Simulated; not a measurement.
# Cs on Al(110), longbridge start, 2x2 cell: work function, bands and core levels, part 2 of 5

Wanted: core-level shifts and unfolded surface bands for Cs on Al(110), longbridge start, 2x2 cell. Spin–orbit coupling is left out of the bands throughout.

DFT, PBE, plane-wave PAW, default files, scalar-relativistic.

So far, work function, upper face (eV): step 2 (the clean face) 3.95.

### 3. Relaxation

System of this step: CsAl20. The cell holds 21 atoms: 1 Cs and 20 Al. Cell: a = 8.080 Å, b = 5.713 Å, c = 23.213 Å, α = 90.0°, β = 90.0°, γ = 90.0°. It derives from Al. How the cell was made: adsorbate; added: Cs; site: longbridge; coverage 0.25 monolayer; cell: 2x2; on one face. Regions: ad, 1 atom (1 Cs); L1, 4 atoms (4 Al); L2, 4 atoms (4 Al); L3, 4 atoms (4 Al); rest, 8 atoms (8 Al). Vacuum lies along c.

Levels and vacuum steps follow bond lengths, so the atoms are relaxed first. 12 atoms are held to stand for the bulk. A dipole correction cancels the field between unlike faces.

input.yaml reads:

```yaml
crystal:
  lattice:
    - [8.08, 0.0, 0.0]
    - [0.0, 5.713422792, 0.0]
    - [0.0, 0.0, 23.213422792]
  atoms:
    - { symbol: Cs, position: [0.250297222, 0.0, 0.676911067] }
    - { symbol: Al, position: [0.0, 0.0, 0.569214756] }
    - { symbol: Al, position: [0.5, 0.0, 0.569214756] }
    - { symbol: Al, position: [0.0, 0.5, 0.569214756] }
    - { symbol: Al, position: [0.5, 0.5, 0.569214756] }
    - { symbol: Al, position: [0.25, 0.25, 0.5076833] }
    - { symbol: Al, position: [0.75, 0.25, 0.5076833] }
    - { symbol: Al, position: [0.25, 0.75, 0.5076833] }
    - { symbol: Al, position: [0.75, 0.75, 0.5076833] }
    - { symbol: Al, position: [0.0, 0.0, 0.446151845] }
    - { symbol: Al, position: [0.5, 0.0, 0.446151845] }
    - { symbol: Al, position: [0.0, 0.5, 0.446151845] }
    - { symbol: Al, position: [0.5, 0.5, 0.446151845] }
    - { symbol: Al, position: [0.25, 0.25, 0.384620389] }
    - { symbol: Al, position: [0.75, 0.25, 0.384620389] }
    - { symbol: Al, position: [0.25, 0.75, 0.384620389] }
    - { symbol: Al, position: [0.75, 0.75, 0.384620389] }
    - { symbol: Al, position: [0.0, 0.0, 0.323088933] }
    - { symbol: Al, position: [0.5, 0.0, 0.323088933] }
    - { symbol: Al, position: [0.0, 0.5, 0.323088933] }
    - { symbol: Al, position: [0.5, 0.5, 0.323088933] }
kpoints:
  mp_grid: { grid: [4, 6, 1] }
scf:
  occupations: { method: fermi_dirac, width: 0.05 }
  n_extra_bands: 16
hamiltonian:
  xc: pbe
  pseudopotentials: { kind: paw }
output:
  forces: true
  write_potential: true
  volumetric_format: []
efield:
  axis: 3
  dipole_correction: true
relax:
  f_tol: 0.03
  max_steps: 45
  constraints: [{ sites: [9, 10, 11, 12, 13, 14, 15, 16, 17, 18, 19, 20] }]
```

Launch:

```bash
dft run input.yaml --threads 4 --pin off --max-ram 12288MiB --backend cpu --events-out ev --progress --plain --runs-dir out
```

Numbers of over 12 decimals in the logs are rounded to 6 here.

What it wrote:

```text
[...]
Crystal: 21 atoms, lattice volume = 1071.635 Å³
Basis set: ecut = 420 eV, 20969 PW (Γ), exchange–correlation on 120×80×320 points (8 copies of the dense FFT grid, shifted against one another)
Bands: 51, of which v1, the nominal top of the filled ones, is band 35 counted from 1 (34 counted from 0)
Symmetry: 2 space group operations
[...]
k-points: 12 of 24 (time reversal used)
[...]
SCF iter   1: F=—  HF=-16415.882267 eV  |F-HF|=—  |Δ(HF+E_count)|=         —  Δρ=1.20e-3  dr2=4.12e-2  ethr=1.77e-3  p=0.664 e·Å  D=1.12e-1 V/Å  ΔV_dip=-2.60 eV  dr2_dipole=6.38e-3  V_vac-E_F(+/−)=1.32/3.93 eV  ⟨swp⟩=17.8  Hψ=4795  notcnv=0  defer=3
[...]
SCF iter   6: F=-16415.895102 eV  HF=-16415.895102 eV  |F-HF|=4.87e-7  |Δ(HF+E_count)|=   5.56e-7  Δρ=5.78e-6  dr2=1.16e-6  ethr=1.86e-8  p=0.615 e·Å  D=1.04e-1 V/Å  ΔV_dip=-2.41 eV  dr2_dipole=4.39e-8  V_vac-E_F(+/−)=1.51/3.92 eV  ⟨swp⟩=12.2  Hψ=5523  notcnv=0
SCF 1 converged in 6 iterations: F = -16415.895102 eV  dr2 = 1.16e-6
[...]
relax step   1: F+E_penalty+E_count = -16415.89510185 eV  Δ(F+E_penalty+E_count) = +0.000e0 eV  max|allowed force component| = 8.488e-1 eV/Å  Δτ_max = 0.0000 Å  (6 SCF iters, dr2 threshold 2.25e-5 eV, accepted)
[...]
SCF iter   5: F=-16416.087726 eV  HF=-16416.087726 eV  |F-HF|=6.20e-7  |Δ(HF+E_count)|=   6.60e-6  Δρ=1.27e-5  dr2=3.61e-6  ethr=6.42e-8  p=0.627 e·Å  D=1.06e-1 V/Å  ΔV_dip=-2.46 eV  dr2_dipole=2.92e-7  V_vac-E_F(+/−)=1.45/3.91 eV  ⟨swp⟩=15.6  Hψ=6455  notcnv=0
SCF 2 converged in 5 iterations: F = -16416.087726 eV  dr2 = 3.61e-6
[...]
relax step   2: F+E_penalty+E_count = -16416.08772649 eV  Δ(F+E_penalty+E_count) = -1.926e-1 eV  max|allowed force component| = 3.396e-1 eV/Å  Δτ_max = 0.1939 Å  (5 SCF iters, dr2 threshold 4.50e-5 eV, accepted)
SCF iter   1: F=—  HF=-16416.122079 eV  |F-HF|=—  |Δ(HF+E_count)|=         —  Δρ=6.70e-4  dr2=2.40e-2  ethr=5.49e-4  p=0.627 e·Å  D=1.06e-1 V/Å  ΔV_dip=-2.46 eV  dr2_dipole=6.90e-3  V_vac-E_F(+/−)=1.45/3.90 eV  ⟨swp⟩=4.5  Hψ=1656  notcnv=0  defer=27
[...]
SCF iter   5: F=-16416.120584 eV  HF=-16416.120586 eV  |F-HF|=1.77e-6  |Δ(HF+E_count)|=   1.21e-5  Δρ=8.45e-6  dr2=2.90e-6  ethr=1.04e-8  p=0.644 e·Å  D=1.09e-1 V/Å  ΔV_dip=-2.52 eV  dr2_dipole=2.35e-7  V_vac-E_F(+/−)=1.39/3.92 eV  ⟨swp⟩=13.5  Hψ=5991  notcnv=0
SCF 3 converged in 5 iterations: F = -16416.120584 eV  dr2 = 2.90e-6
relax step   3: F+E_penalty+E_count = -16416.12058375 eV  Δ(F+E_penalty+E_count) = -3.286e-2 eV  max|allowed force component| = 1.155e-1 eV/Å  Δτ_max = 0.1126 Å  (5 SCF iters, dr2 threshold 7.21e-6 eV, accepted)
[...]
relax step   4: F+E_penalty+E_count = -16416.12495700 eV  Δ(F+E_penalty+E_count) = -4.373e-3 eV  max|allowed force component| = 1.585e-2 eV/Å  Δτ_max = 0.0750 Å  (5 SCF iters, dr2 threshold 1.54e-6 eV, accepted)
[...]
SCF iter   3: F=-16416.124957 eV  HF=-16416.124957 eV  |F-HF|=1.58e-9  |Δ(HF+E_count)|=   7.57e-8  Δρ=7.90e-7  dr2=9.96e-9  ethr=1.45e-10  p=0.655 e·Å  D=1.11e-1 V/Å  ΔV_dip=-2.57 eV  dr2_dipole=1.59e-10  V_vac-E_F(+/−)=1.35/3.92 eV  ⟨swp⟩=9.8  Hψ=4645  notcnv=0
[...]
SCF 5 converged in 3 iterations: F = -16416.124957 eV  dr2 = 9.96e-9
relax step   5: F+E_penalty+E_count = -16416.12495717 eV  Δ(F+E_penalty+E_count) = -1.681e-7 eV  max|allowed force component| = 1.589e-2 eV/Å  Δτ_max = 0.0000 Å  (3 SCF iters, accepted)
NSCF: frozen V_eff on 12 k-points
the band table was solved once a step of the walk had ended and its energy, with any forces and stress, was formed, with the checks that follow a solve (4386 applications of the Hamiltonian). They found nothing against the state; the energy, forces and stress were not computed again (output.eigenvalues in the input reference)
[...]
SCF converged after 3 iterations
Free energy (F): -16416.124957 eV
[...]
Internal energy: -16416.056631 eV  (E = F + TS)
E sigma→0 (E₀):  -16416.090794 eV
Entropy (-TS):   -0.068327 eV (-3.254 meV/atom)
Fermi energy:    1.101409 eV
Dipole field:    D = 0.110610 V/Å  (p = 0.655058 e·Å, saw-weighted, corrected)
Work function:   Φ+ = 1.3524 eV   Φ− = 3.9203 eV
[...]
Vacuum region:   at the solve's end the planar-averaged density reaches 1.18e-5 e/Å³ inside the ramp window [0.9069, 0.0931] (bound 1e-5 e/Å³)
[...]
--- Forces (eV/Å), atoms counted from 1 ---
  atom   1  Cs    -0.00008076     0.00000000     0.00889423
  atom   2  Al    -0.00542864     0.00000000    -0.01588768
  atom   3  Al     0.00545332     0.00000000    -0.01585896
  atom   4  Al     0.00194821     0.00000000     0.00165785
  atom   5  Al    -0.00193685     0.00000000     0.00165237
  atom   6  Al     0.00000736    -0.00435106     0.00919822
  atom   7  Al     0.00000600     0.00305557     0.00891536
  atom   8  Al     0.00000736     0.00435106     0.00919822
  atom   9  Al     0.00000600    -0.00305557     0.00891536
  atom  10  Al     0.01039365     0.00000000    -0.23299742
  atom  11  Al    -0.01038758     0.00000000    -0.23309563
  atom  12  Al     0.12661037     0.00000000    -0.01460217
  atom  13  Al    -0.12660300     0.00000000    -0.01457991
  atom  14  Al    -0.00000312     0.00762823    -0.09517046
  atom  15  Al     0.00000440    -0.04045904    -0.15469098
  atom  16  Al    -0.00000312    -0.00762823    -0.09517046
  atom  17  Al     0.00000440     0.04045904    -0.15469098
  atom  18  Al    -0.00806171     0.00000000     0.24376368
  atom  19  Al     0.00806192     0.00000000     0.24376710
  atom  20  Al     0.01432594     0.00000000     0.24530468
  atom  21  Al    -0.01432415     0.00000000     0.24531606
  max |Σ_I F_I| component: 1.62e-4 eV/Å
--- Band table (eV; the first three rows and the last of 12) ---
  k-point 0: bands = [... 31 lower, 0.0872, 0.2130, 0.2571, 0.8610, 1.2658, 1.3713, 1.5203, 1.6436, ... 12 higher]
  k-point 1: bands = [... 31 lower, 0.3278, 0.4776, 0.5267, 0.6775, 0.7579, 1.0167, 1.4810, 1.6373, ... 12 higher]
  k-point 2: bands = [... 31 lower, 0.5543, 0.6079, 0.6114, 0.6755, 1.3450, 1.7930, 1.8079, 1.9571, ... 12 higher]
  k-point 11: bands = [... 31 lower, 0.4395, 0.7957, 0.8987, 0.9118, 0.9251, 1.9352, 1.9590, 2.1013, ... 12 higher]
--- Relaxed structure (5 steps of the walk, 5 accepted, 0 SCFs on fresh bases) ---
  F+E_penalty+E_count = -16416.12495717 eV   max|allowed force component| = 1.589e-2 eV/Å
  atoms:
    - { symbol: Cs, position: [0.250016, 0.0, 0.682084] }
    - { symbol: Al, position: [-0.014477, 0.0, 0.563398] }
    - { symbol: Al, position: [0.514478, 0.0, 0.563396] }
    - { symbol: Al, position: [0.00133597, 0.500000, 0.568913] }
    - { symbol: Al, position: [0.498664, 0.500000, 0.568913] }
    - { symbol: Al, position: [0.249999, 0.249386, 0.509600] }
    - { symbol: Al, position: [0.750001, 0.256873, 0.506951] }
    - { symbol: Al, position: [0.249999, 0.750614, 0.509600] }
    - { symbol: Al, position: [0.750001, 0.743127, 0.506951] }
    - { symbol: Al, position: [0.0, 0.0, 0.446151845] }
    - { symbol: Al, position: [0.500000, 0.0, 0.446151845] }
    - { symbol: Al, position: [0.0, 0.500000, 0.446151845] }
    - { symbol: Al, position: [0.500000, 0.500000, 0.446151845] }
    - { symbol: Al, position: [0.250000, 0.250000, 0.384620] }
    - { symbol: Al, position: [0.750000, 0.250000, 0.384620] }
    - { symbol: Al, position: [0.250000, 0.75, 0.384620] }
    - { symbol: Al, position: [0.750000, 0.75, 0.384620] }
    - { symbol: Al, position: [0.0, 0.0, 0.323088933] }
    - { symbol: Al, position: [0.500000, 0.0, 0.323088933] }
    - { symbol: Al, position: [0.0, 0.500000, 0.323088933] }
    - { symbol: Al, position: [0.500000, 0.500000, 0.323088933] }
```

The job ended after 35 s (4 threads of Intel Xeon 6975P-C (Granite Rapids), shared host; peak memory 1.9 GiB; 2.2 min of CPU time).

Relaxation path:

| step | energy less that of the first step (eV) | largest force component (eV/Å) |
| --- | --- | --- |
| 1 | 0.0000 | 0.8488 |
| 2 | -0.1926 | 0.3396 |
| 3 | -0.2255 | 0.1155 |
| 4 | -0.2299 | 0.0158 |
| 5 | -0.2299 | 0.0159 |

The run keeps the 2 symmetry operations that it works with, so distortions that break them were not tested.

The atoms that moved most (Å):

| atom | dx | dy | dz | length |
| --- | --- | --- | --- | --- |
| Al3 | 0.117 | 0.000 | -0.135 | 0.179 |
| Al2 | -0.117 | 0.000 | -0.135 | 0.179 |
| Cs1 | -0.002 | 0.000 | 0.120 | 0.120 |
| Al8 | 0.000 | 0.004 | 0.044 | 0.045 |
| Al6 | 0.000 | -0.004 | 0.044 | 0.045 |
| Al9 | 0.000 | -0.039 | -0.017 | 0.043 |
| Al7 | 0.000 | 0.039 | -0.017 | 0.043 |
| Al5 | -0.011 | 0.000 | -0.007 | 0.013 |

Numbers from this step:

* free energy: -16416.1250 eV
* energy at zero smearing: -16416.0908 eV
* smearing term TS: 0.06833 eV
* Fermi energy: 1.101 eV
* symmetry operations: 2
* work function, upper face: 1.352 eV
* work function, lower face: 3.920 eV

The relaxation ends 11 meV an atom lower, with a largest force component of 0.016 eV/Å on the free atoms. Between step 2 and this run (21 atoms) the value for the work function, upper face moves from 3.95 eV to 1.35 eV (-66 %).

(Part 2 of 5 ends here.)

[Logs are printed without paths, hosts, clocks, repeated set-up lines and the standing remarks that a program may print on its own settings, such as how far it seeks lower states.]

[Hosts, paths, dates, database ids (printed as entryN), source tags and the programs' standing remarks are cut or masked in the printed files.]

[Maps of the electrostatic potential energy from the program leave out the sawtooth potential of an applied field or a dipole correction, so their vacuum need not be flat; work functions include it.]
